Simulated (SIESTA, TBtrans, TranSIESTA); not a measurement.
# Transport through Na chain with one bond drawn out by 0.3 Å, first of a series, part 2 of 3

How does the conductance change along a series of junctions, the first being Na chain with one bond drawn out by 0.3 Å? The current runs along the third cell vector; the first and last atoms are layers of the leads.

SIESTA 5.4.2, TranSIESTA 5.4.2 and TBtrans 5.4.2; PBE, numerical atomic orbitals (SZP), PseudoDojo norm-conserving files converted to PSML; Green functions with half-infinite leads (the session's first sound run).

So far. Step 2 (One principal layer of the lead): SIESTA lists orbital radii in bohr. The longest on the lead's atoms, 8.81 bohr, is 4.66 Å, so two such orbitals overlap up to 9.32 Å; the nearest atoms of layers two apart are 13.20 Å apart. The projectors of the pseudopotentials let the Hamiltonian reach a little farther than the overlap. Step 3 (Self-consistent junction, 0 V, case stretch 0.3 Å): The open region is not held to a fixed charge; it ends 0.0035 electron under neutrality, which is small.

### 4. Transmission at zero bias, case stretch 0.3 Å

This step: PBE, numerical atomic orbitals (SZP), PseudoDojo norm-conserving files converted to PSML; open system by non-equilibrium Green functions (TBtrans 5.4.2).

With the Hamiltonian fixed, the transmission follows on an energy grid along the real axis; no further self-consistency is needed.

The input, TBT.fdf:

```
TS.Voltage 0 eV
%block TBT.k
  1 0 0 0.0
  0 1 0 0.0
  0 0 1 0.0
%endblock TBT.k
%block TBT.Contour.line
  from -2.0125 eV to 2.0125 eV
  delta 0.025 eV
  method mid-rule
%endblock TBT.Contour.line
TBT.T.Bulk true
TBT.DOS.Gf true
TBT.T.Eig 3
TBT.Elecs.Eta 0.0001 eV
TBT.DOS.A true
TBT.Current.Orb true
%include DEV.fdf
```

Run with:

```bash
$ OMP_NUM_THREADS=1 mpirun -n 2 tbtrans TBT.fdf > s0.tbt0.out
```

Output:

```text
[set-up: chosen lines alone; mixer, timer, moment and ruler lines and repeats of a warning are left out throughout]
                           *  WELCOME TO TBtrans  *
reinit: Reading from file TBT.fdf
reinit: System Label: DEV
tbt: Number of transport k-points = 1
tbt: Electronic temperature (reference)             =  300.0000 K
tbt: No applied bias
tbt:           >> Electrodes <<
tbt: >> Left
tbt:   Chemical shift                               =    0.000000 eV
tbt:   Electronic temperature                       =  300.000000 K
tbt:   Electrode self-energy imaginary Eta          =  0.1000E-03 eV
tbt: >> Right
tbt:   Chemical shift                               =    0.000000 eV
tbt:   Electronic temperature                       =  300.000000 K
tbt:   Electrode self-energy imaginary Eta          =  0.1000E-03 eV
ts:              >> TBtrans contour <<
 Left principal cell is perfect!
 Right principal cell is perfect!
Region (4): [A]-device
  [ 4 -- 7 ]
  [ 1 -- 3 ]
  [ 4 -- 5 ]
  [ 8 -- 10 ]
  [ 6 -- 7 ]
Region (3): [TRI] device region
tbt: [memory] sum of electrode and sparse: 120.000 kB
tbt: Estimated file size of DEV.TBT.nc: 624.230 kB
[...]
Currents (ensure entire Fermi function window):
Left -> Right, V [V] / I [A]:  0.00000     V /  0.00000     A
Left -> Right, V [V] / P [W]:  0.00000     V /  0.00000     W
```

Run time: 0.76 s. Hardware: 2 MPI ranks of Arm Neoverse V1, shared host; peak memory 0.19 GiB.

Numbers from this step:

* transmission at the Fermi level: 0.9897
* open channels of the lead: 0.9995
* conductance: 0.9896 G₀
* thermopower: -0.09105 μV/K

One spin; set to 0 where a lead has no channel. Transmission against energy, zero at the Fermi level:

energy (eV), transmission and a bar:
```
   -2.000       0.00 
   -1.900       0.00 
   -1.800       0.00 
   -1.700       0.00 
   -1.600       0.00 
   -1.500       0.00 
   -1.400       0.00 
   -1.300       0.00 
   -1.200       0.00 
   -1.100       0.00 
   -1.000       0.00 
   -0.900       0.00 
   -0.800       0.82 #########
   -0.700       0.92 ##########
   -0.600       0.95 ##########
   -0.500       0.97 ##########
   -0.400       0.98 ##########
   -0.300       0.98 ##########
   -0.200       0.99 ##########
   -0.100       0.99 ##########
    0.000       0.99 ##########
    0.100       0.99 ##########
    0.200       0.99 ##########
    0.300       0.99 ##########
    0.400       0.99 ##########
    0.500       0.99 ###########
    0.600       0.99 ###########
    0.700       1.00 ###########
    0.800       1.00 ###########
    0.900       1.00 ###########
    1.000       1.00 ###########
    1.100       1.00 ###########
    1.200       1.00 ###########
    1.300       1.00 ###########
    1.400       1.00 ###########
    1.500       1.00 ###########
    1.600       1.00 ###########
    1.700       1.00 ###########
    1.800       1.00 ###########
    1.900       2.65 ############################
    2.000       2.84 ##############################
```

Mulliken DOS an atom, one spin over height of the atomic layer and energy from the Fermi level.

log10 of the mean of each cell in states/eV. Values, 12 rows by 4 columns:
```
 0.1  0.1  0.1  0.1
-0.8 -0.7 -0.7 -0.8
-0.7 -0.7 -0.7 -0.7
-0.7 -0.6 -0.6 -0.7
-0.7 -0.6 -0.6 -0.7
-0.7 -0.5 -0.5 -0.7
-0.6 -0.4 -0.4 -0.6
-0.4 -0.3 -0.3 -0.4
-0.2 -0.2 -0.2 -0.2
-4.2 -5.0 -5.0 -4.2
-4.2 -5.5 -5.5 -4.2
-4.3 -5.5 -5.5 -4.3
```
Columns: height of the atomic layer (Å) from 11.6 to 21.8; rows upwards: energy from the Fermi level (eV) from -2 to 2.

One spin. The open channels of the lead by energy, zero at the Fermi level:

| energy (eV) | open channels of the lead |
| --- | --- |
| -0.900 | 6.9e-6 |
| -0.800 | 0.999 |
| -0.700 | 0.999 |
| -0.600 | 0.999 |
| -0.500 | 0.999 |
| -0.400 | 0.999 |
| -0.300 | 0.999 |
| -0.200 | 0.999 |
| -0.100 | 0.999 |
| 0.000 | 1.000 |
| 0.100 | 1.000 |
| 0.200 | 1.000 |
| 0.300 | 1.000 |
| 0.400 | 1.000 |
| 0.500 | 1.000 |
| 0.600 | 1.000 |
| 0.700 | 1.000 |
| 0.800 | 1.000 |
| 0.900 | 1.000 |
| 1.000 | 1.000 |
| 1.100 | 1.000 |
| 1.200 | 1.000 |
| 1.300 | 1.000 |
| 1.400 | 1.000 |
| 1.500 | 1.000 |
| 1.600 | 1.000 |
| 1.700 | 1.000 |
| 1.800 | 1.000 |
| 1.900 | 3.00 |
| 2.000 | 3.00 |

The density of states, device has structure finer than the step of the table below, so its rows give means over 0.2 eV, whole bins alone (the curve runs from -2 to 2 eV). Peaks (eV: height): -0.88: 4.95, 1.85: 11.5.

One spin; device region. Density of states, device against energy, zero at the Fermi level; means over each step:

| energy (eV) | density of states, device (states/eV) |
| --- | --- |
| -1.0 | 7.7e-4 |
| -0.8 | 3.61 |
| -0.6 | 2.13 |
| -0.4 | 1.53 |
| -0.2 | 1.24 |
| 0.0 | 1.08 |
| 0.2 | 0.983 |
| 0.4 | 0.914 |
| 0.6 | 0.865 |
| 0.8 | 0.828 |
| 1.0 | 0.799 |
| 1.2 | 0.776 |
| 1.4 | 0.761 |
| 1.6 | 0.759 |
| 1.8 | 5.04 |

Table of eigenchannel transmission by energy, zero at the Fermi level:

| energy (eV) | channel 1 | channel 2 | channel 3 |
| --- | --- | --- | --- |
| -0.900 | 6.3e-7 | 5.4e-10 | 0 |
| -0.800 | 0.817 | 7.1e-10 | 0 |
| -0.700 | 0.920 | 7.0e-10 | 0 |
| -0.600 | 0.954 | 6.9e-10 | 0 |
| -0.500 | 0.970 | 6.8e-10 | 0 |
| -0.400 | 0.978 | 6.8e-10 | 0 |
| -0.300 | 0.983 | 6.7e-10 | 0 |
| -0.200 | 0.986 | 6.6e-10 | 0 |
| -0.100 | 0.988 | 6.6e-10 | 0 |
| 0.000 | 0.990 | 6.5e-10 | 0 |
| 0.100 | 0.991 | 6.5e-10 | 0 |
| 0.200 | 0.992 | 6.4e-10 | 0 |
| 0.300 | 0.992 | 6.4e-10 | 0 |
| 0.400 | 0.993 | 6.3e-10 | 0 |
| 0.500 | 0.994 | 6.3e-10 | 0 |
| 0.600 | 0.995 | 6.2e-10 | 0 |
| 0.700 | 0.995 | 6.1e-10 | 0 |
| 0.800 | 0.996 | 6.1e-10 | 0 |
| 0.900 | 0.997 | 6.0e-10 | 0 |
| 1.000 | 0.998 | 6.0e-10 | 0 |
| 1.100 | 0.998 | 5.9e-10 | 0 |
| 1.200 | 0.999 | 5.9e-10 | 1.3e-14 |
| 1.300 | 1.000 | 5.8e-10 | 5.9e-14 |
| 1.400 | 1.000 | 5.7e-10 | 3.1e-13 |
| 1.500 | 1.000 | 5.7e-10 | 2.0e-12 |
| 1.600 | 1.000 | 5.6e-10 | 2.0e-11 |
| 1.700 | 0.999 | 5.5e-10 | 4.4e-10 |
| 1.800 | 0.997 | 2.6e-7 | 2.6e-7 |
| 1.900 | 0.994 | 0.827 | 0.827 |
| 2.000 | 0.986 | 0.927 | 0.927 |

The conductance is 0.990 G0. At the Fermi level one eigenchannel carries it, with T = 0.99. By hand: With G0 = 2e²/h = 77.48 µS, G = 0.990 × 77.48 µS = 76.7 µS, a resistance of 13.0 kΩ.

### 5. Self-consistent junction, 0 V, case stretch 0.7 Å

This step: PBE, numerical atomic orbitals (SZP), PseudoDojo norm-conserving files converted to PSML; open system by non-equilibrium Green functions (TranSIESTA 5.4.2).

Changed here: stretch 0.7 Å.

The input, DEV.fdf:

```
SystemLabel DEV
NumberOfAtoms 10
NumberOfSpecies 1
%block ChemicalSpeciesLabel
  1 11 Na
%endblock ChemicalSpeciesLabel
LatticeConstant 1.0 Ang
%block LatticeVectors
  9.000000 0.000000 0.000000
  0.000000 9.000000 0.000000
  0.000000 0.000000 33.700000
%endblock LatticeVectors
AtomicCoordinatesFormat Ang
%block AtomicCoordinatesAndAtomicSpecies
  4.500000 4.500000 1.650000 1
  4.500000 4.500000 4.950000 1
  4.500000 4.500000 8.250000 1
  4.500000 4.500000 11.550000 1
  4.500000 4.500000 14.850000 1
  4.500000 4.500000 18.850000 1
  4.500000 4.500000 22.150000 1
  4.500000 4.500000 25.450000 1
  4.500000 4.500000 28.750000 1
  4.500000 4.500000 32.050000 1
%endblock AtomicCoordinatesAndAtomicSpecies
XC.Functional GGA
XC.Authors PBE
PAO.BasisSize SZP
PAO.EnergyShift 0.01 Ry
PAO.SplitNorm 0.15
Mesh.Cutoff 300 Ry
ElectronicTemperature 300 K
Spin non-polarized
MaxSCFIterations 200
SCF.MustConverge true
SCF.DM.Tolerance 0.002
SCF.H.Tolerance 0.03 eV
TS.SCF.DM.Tolerance 0.0001
TS.SCF.H.Tolerance 2.205e-04 Ry
SCF.Mixer.Method Pulay
SCF.Mixer.Weight 0.1
SCF.Mixer.History 10
WriteMullikenPop 1
%block kgrid.MonkhorstPack
  1 0 0 0.0
  0 1 0 0.0
  0 0 5 0.0
%endblock kgrid.MonkhorstPack
%block TS.Elecs
  Left
  Right
%endblock TS.Elecs
%block TS.Elec.Left
  HS ELEC.TSHS
  DM-init bulk
  chemical-potential Left
  semi-inf-direction -A3
  electrode-position 1
  bulk true
  Eta 0.0001 eV
  Out-of-core true
  tbt.Out-of-core false
%endblock TS.Elec.Left
%block TS.Elec.Right
  HS ELEC.TSHS
  DM-init bulk
  chemical-potential Right
  semi-inf-direction +A3
  electrode-position end -1
  bulk true
  Eta 0.0001 eV
  Out-of-core true
  tbt.Out-of-core false
%endblock TS.Elec.Right
%block TS.ChemPots
  Left
  Right
%endblock TS.ChemPots
%block TS.ChemPot.Left
  mu V/2
  contour.eq
    begin
      C-Left
      T-Left
    end
%endblock TS.ChemPot.Left
%block TS.Contour.C-Left
  part circle
  from -80.0 eV + V/2 to -10 kT + V/2
  points 40
  method g-legendre
%endblock TS.Contour.C-Left
%block TS.Contour.T-Left
  part tail
  from prev to inf
  points 10
  method g-fermi
%endblock TS.Contour.T-Left
%block TS.ChemPot.Right
  mu -V/2
  contour.eq
    begin
      C-Right
      T-Right
    end
%endblock TS.ChemPot.Right
%block TS.Contour.C-Right
  part circle
  from -80.0 eV - V/2 to -10 kT - V/2
  points 40
  method g-legendre
%endblock TS.Contour.C-Right
%block TS.Contour.T-Right
  part tail
  from prev to inf
  points 10
  method g-fermi
%endblock TS.Contour.T-Right
TS.Elecs.Neglect.Principal true
TS.Contours.Eq.Pole 2.5 eV
%block TS.Contours.nEq
  neq
%endblock TS.Contours.nEq
%block TS.Contour.nEq.neq
  part line
  from -|V|/2 - 5 kT to |V|/2 + 5 kT
  delta 0.02 eV
  method mid-rule
%endblock TS.Contour.nEq.neq
SaveElectrostaticPotential true
DM.UseSaveDM true
SolutionMethod transiesta
TS.Voltage 0 eV
TS.SCF.dQ.Converge false
TS.Contours.nEq.Eta 0.005 eV
```

Run with:

```bash
$ OMP_NUM_THREADS=1 mpirun -n 2 siesta DEV.fdf > s1.scf0.out
```

Output:

```text
[...]
initatomlists: Number of atoms, orbitals, and projectors:     10    80    80
siesta: k-grid: Number of k-points = 3
ts: Voltage                                         =    0.0000 Volts
Attempting to read DM, EDM from TSDE file... Failed...
Attempting to read DM from file... Failed...
InitMesh: MESH = 96 x 96 x 360 = 3317760
[...]
iscf     Eharris(eV)        E_KS(eV)     FreeEng(eV)     dDmax    Ef(eV) dHmax(eV)
[...]
ts-scf:    7   -14564.725462   -14564.671811   -14564.671811  0.001976 -2.700806  0.037047
[...]
ts-q:    35.699    26.678     0.308    26.678     0.308 -0.789E-02
ts-scf:   10   -14564.629628   -14564.627266   -14564.627266  0.000096 -2.700806  0.000030
[...]
SCF Convergence by DM+H criterion
max |DM_out - DM_in|         :     0.0000956220
max |H_out - H_in|      (eV) :     0.0000298381
     Q(TS) - Q(dev)          :    -0.0078910661
SCF cycle converged after 10 iterations
Total charge                  [Q]  :     89.99211
Excess charge                [dQ]  : -7.89107E-03
siesta:         Total =  -12423.707614
siesta:         Fermi =      -2.700806
dhscf: Vacuum level (max, mean) =   -0.044464   -0.062055 eV
Job completed
```

Run time: 39 s. Hardware: 2 MPI ranks; peak memory 0.74 GiB.

The open region is not held to a fixed charge; it ends 0.0079 electron under neutrality, which is small.

### 6. T(E) at 0 V, case stretch 0.7 Å

This step: PBE, numerical atomic orbitals (SZP), PseudoDojo norm-conserving files converted to PSML; open system by non-equilibrium Green functions (TBtrans 5.4.2).

TBT.fdf is that of step 4.

Run with:

```bash
$ OMP_NUM_THREADS=1 mpirun -n 2 tbtrans TBT.fdf > s1.tbt0.out
```

Output:

```text
[set-up: chosen lines alone; mixer, timer, moment and ruler lines and repeats of a warning are left out throughout]
                           *  WELCOME TO TBtrans  *
reinit: Reading from file TBT.fdf
reinit: System Label: DEV
tbt: Number of transport k-points = 1
tbt: Electronic temperature (reference)             =  300.0000 K
tbt: No applied bias
tbt:           >> Electrodes <<
tbt: >> Left
tbt:   Chemical shift                               =    0.000000 eV
tbt:   Electronic temperature                       =  300.000000 K
[...]
tbt:   Electronic temperature                       =  300.000000 K
tbt:   Electrode self-energy imaginary Eta          =  0.1000E-03 eV
ts:              >> TBtrans contour <<
 Left principal cell is perfect!
 Right principal cell is perfect!
Region (4): [A]-device
  [ 4 -- 7 ]
  [ 1 -- 3 ]
  [ 4 -- 5 ]
  [ 8 -- 10 ]
  [ 6 -- 7 ]
Region (3): [TRI] device region
tbt: [memory] sum of electrode and sparse: 120.000 kB
tbt: Estimated file size of DEV.TBT.nc: 624.230 kB
[...]
Currents (ensure entire Fermi function window):
Left -> Right, V [V] / I [A]:  0.00000     V /  0.00000     A
Left -> Right, V [V] / P [W]:  0.00000     V /  0.00000     W
```

It took 0.75 s on 2 MPI ranks; peak memory 0.19 GiB.

One spin; set to 0 where a lead has no channel. The transmission by energy, zero at the Fermi level:

| energy (eV) | transmission |
| --- | --- |
| -2.000 | 0 |
| -1.800 | 0 |
| -1.600 | 0 |
| -1.400 | 0 |
| -1.200 | 0 |
| -1.000 | 0 |
| -0.800 | 0.410 |
| -0.600 | 0.766 |
| -0.400 | 0.879 |
| -0.200 | 0.921 |
| 0.000 | 0.939 |
| 0.200 | 0.948 |
| 0.400 | 0.956 |
| 0.600 | 0.964 |
| 0.800 | 0.974 |
| 1.000 | 0.983 |
| 1.200 | 0.992 |
| 1.400 | 0.998 |
| 1.600 | 1.000 |
| 1.800 | 0.990 |
| 2.000 | 2.32 |

The conductance is 0.938 G0, 5.2 % under that of the case stretch 0.3 Å. At the Fermi level one eigenchannel carries it, with T = 0.94.

### 7. The junction at zero bias, case stretch 1.2 Å

This step: PBE, numerical atomic orbitals (SZP), PseudoDojo norm-conserving files converted to PSML; open system by non-equilibrium Green functions (TranSIESTA 5.4.2).

Changed here: stretch 1.2 Å.

DEV.fdf: that of step 5 with these lines changed.

```diff
@@ -10,3 +10,3 @@
   0.000000 9.000000 0.000000
-  0.000000 0.000000 33.700000
+  0.000000 0.000000 34.200000
 %endblock LatticeVectors
@@ -19,7 +19,7 @@
   4.500000 4.500000 14.850000 1
-  4.500000 4.500000 18.850000 1
-  4.500000 4.500000 22.150000 1
-  4.500000 4.500000 25.450000 1
-  4.500000 4.500000 28.750000 1
-  4.500000 4.500000 32.050000 1
+  4.500000 4.500000 19.350000 1
+  4.500000 4.500000 22.650000 1
+  4.500000 4.500000 25.950000 1
+  4.500000 4.500000 29.250000 1
+  4.500000 4.500000 32.550000 1
 %endblock AtomicCoordinatesAndAtomicSpecies
```

Run with:

```bash
$ OMP_NUM_THREADS=1 mpirun -n 2 siesta DEV.fdf > s2.scf0.out
```

Output:

```text
[...]
initatomlists: Number of atoms, orbitals, and projectors:     10    80    80
siesta: k-grid: Number of k-points = 3
ts: Voltage                                         =    0.0000 Volts
Attempting to read DM, EDM from TSDE file... Failed...
Attempting to read DM from file... Failed...
InitMesh: MESH = 96 x 96 x 360 = 3317760
[...]
iscf     Eharris(eV)        E_KS(eV)     FreeEng(eV)     dDmax    Ef(eV) dHmax(eV)
[...]
ts-scf:    6   -14564.551112   -14564.554699   -14564.554699  0.000713 -2.707687  0.003154
[...]
ts-q:    35.701    26.678     0.304    26.678     0.304 -0.138E-01
ts-scf:    9   -14564.551157   -14564.551153   -14564.551153  0.000052 -2.707687  0.001560
[...]
SCF Convergence by DM+H criterion
max |DM_out - DM_in|         :     0.0000522411
max |H_out - H_in|      (eV) :     0.0015600275
     Q(TS) - Q(dev)          :    -0.0137652401
SCF cycle converged after 9 iterations
Total charge                  [Q]  :     89.98623
Excess charge                [dQ]  : -1.37652E-02
siesta:         Total =  -12423.631501
siesta:         Fermi =      -2.707687
dhscf: Vacuum level (max, mean) =   -0.044463   -0.079354 eV
Job completed
```

Wall time 39 s (2 MPI ranks); peak memory 0.74 GiB.

The open region is not held to a fixed charge; it ends 0.014 electron under neutrality, which is small.

### 8. T(E) at 0 V, case stretch 1.2 Å

This step: PBE, numerical atomic orbitals (SZP), PseudoDojo norm-conserving files converted to PSML; open system by non-equilibrium Green functions (TBtrans 5.4.2).

TBT.fdf is that of step 6.

Run with:

```bash
$ OMP_NUM_THREADS=1 mpirun -n 2 tbtrans TBT.fdf > s2.tbt0.out
```

Output:

```text
[set-up: chosen lines alone; mixer, timer, moment and ruler lines and repeats of a warning are left out throughout]
                           *  WELCOME TO TBtrans  *
reinit: Reading from file TBT.fdf
reinit: System Label: DEV
tbt: Number of transport k-points = 1
tbt: Electronic temperature (reference)             =  300.0000 K
tbt: No applied bias
tbt:           >> Electrodes <<
tbt: >> Left
tbt:   Chemical shift                               =    0.000000 eV
tbt:   Electronic temperature                       =  300.000000 K
[...]
tbt:   Electronic temperature                       =  300.000000 K
tbt:   Electrode self-energy imaginary Eta          =  0.1000E-03 eV
ts:              >> TBtrans contour <<
 Left principal cell is perfect!
 Right principal cell is perfect!
Region (4): [A]-device
  [ 4 -- 7 ]
  [ 1 -- 3 ]
  [ 4 -- 5 ]
  [ 8 -- 10 ]
  [ 6 -- 7 ]
Region (3): [TRI] device region
tbt: [memory] sum of electrode and sparse: 120.000 kB
tbt: Estimated file size of DEV.TBT.nc: 624.230 kB
[...]
Currents (ensure entire Fermi function window):
Left -> Right, V [V] / I [A]:  0.00000     V /  0.00000     A
Left -> Right, V [V] / P [W]:  0.00000     V /  0.00000     W
```

Run time: 0.75 s. Hardware: 2 MPI ranks; peak memory 0.19 GiB.

One spin; set to 0 where a lead has no channel. Table of transmission by energy, zero at the Fermi level:

| energy (eV) | transmission |
| --- | --- |
| -2.000 | 0 |
| -1.800 | 0 |
| -1.600 | 0 |
| -1.400 | 0 |
| -1.200 | 0 |
| -1.000 | 0 |
| -0.800 | 0.156 |
| -0.600 | 0.473 |
| -0.400 | 0.672 |
| -0.200 | 0.767 |
| 0.000 | 0.809 |
| 0.200 | 0.832 |
| 0.400 | 0.851 |
| 0.600 | 0.873 |
| 0.800 | 0.900 |
| 1.000 | 0.930 |
| 1.200 | 0.960 |
| 1.400 | 0.985 |
| 1.600 | 0.999 |
| 1.800 | 0.988 |
| 2.000 | 1.74 |

The conductance is 0.809 G0, 18 % under that of the case stretch 0.3 Å. At the Fermi level one eigenchannel carries it, with T = 0.81.

### 9. Self-consistent junction, 0 V, case stretch 1.8 Å

This step: PBE, numerical atomic orbitals (SZP), PseudoDojo norm-conserving files converted to PSML; open system by non-equilibrium Green functions (TranSIESTA 5.4.2).

Changed here: stretch 1.8 Å.

DEV.fdf: that of step 7 with these lines changed.

```diff
@@ -10,3 +10,3 @@
   0.000000 9.000000 0.000000
-  0.000000 0.000000 34.200000
+  0.000000 0.000000 34.800000
 %endblock LatticeVectors
@@ -19,7 +19,7 @@
   4.500000 4.500000 14.850000 1
-  4.500000 4.500000 19.350000 1
-  4.500000 4.500000 22.650000 1
-  4.500000 4.500000 25.950000 1
-  4.500000 4.500000 29.250000 1
-  4.500000 4.500000 32.550000 1
+  4.500000 4.500000 19.950000 1
+  4.500000 4.500000 23.250000 1
+  4.500000 4.500000 26.550000 1
+  4.500000 4.500000 29.850000 1
+  4.500000 4.500000 33.150000 1
 %endblock AtomicCoordinatesAndAtomicSpecies
```

Run with:

```bash
$ OMP_NUM_THREADS=1 mpirun -n 2 siesta DEV.fdf > s3.scf0.out
```

Output:

```text
[...]
initatomlists: Number of atoms, orbitals, and projectors:     10    80    80
siesta: k-grid: Number of k-points = 3
ts: Voltage                                         =    0.0000 Volts
Attempting to read DM, EDM from TSDE file... Failed...
Attempting to read DM from file... Failed...
InitMesh: MESH = 96 x 96 x 384 = 3538944
[...]
iscf     Eharris(eV)        E_KS(eV)     FreeEng(eV)     dDmax    Ef(eV) dHmax(eV)
[...]
ts-scf:    8   -14564.424749   -14564.471586   -14564.471586  0.001821 -2.713516  0.002205
[...]
ts-q:    35.699    26.678     0.302    26.678     0.302 -0.191E-01
ts-scf:   11   -14564.475287   -14564.475065   -14564.475065  0.000011 -2.713516  0.000149
[...]
SCF Convergence by DM+H criterion
max |DM_out - DM_in|         :     0.0000111258
max |H_out - H_in|      (eV) :     0.0001494679
     Q(TS) - Q(dev)          :    -0.0190965962
SCF cycle converged after 11 iterations
Total charge                  [Q]  :     89.98090
Excess charge                [dQ]  : -1.90966E-02
siesta:         Total =  -12423.555413
siesta:         Fermi =      -2.713516
dhscf: Vacuum level (max, mean) =   -0.044463   -0.103836 eV
Job completed
```

Wall time 46 s (2 MPI ranks); peak memory 0.79 GiB.

The open region is not held to a fixed charge; it ends 0.019 electron under neutrality, which is small.

(Part 2 of 3 ends here.)

[Logs are printed without paths, hosts, clocks, repeated set-up lines and the standing remarks that a program may print on its own settings, such as how far it seeks lower states.]

[Hosts, paths, dates, database ids (printed as entryN), source tags and the programs' standing remarks are cut or masked in the printed files.]

[The hand estimate by Mott's formula is printed only where it lies within 25 % of the full integral.]
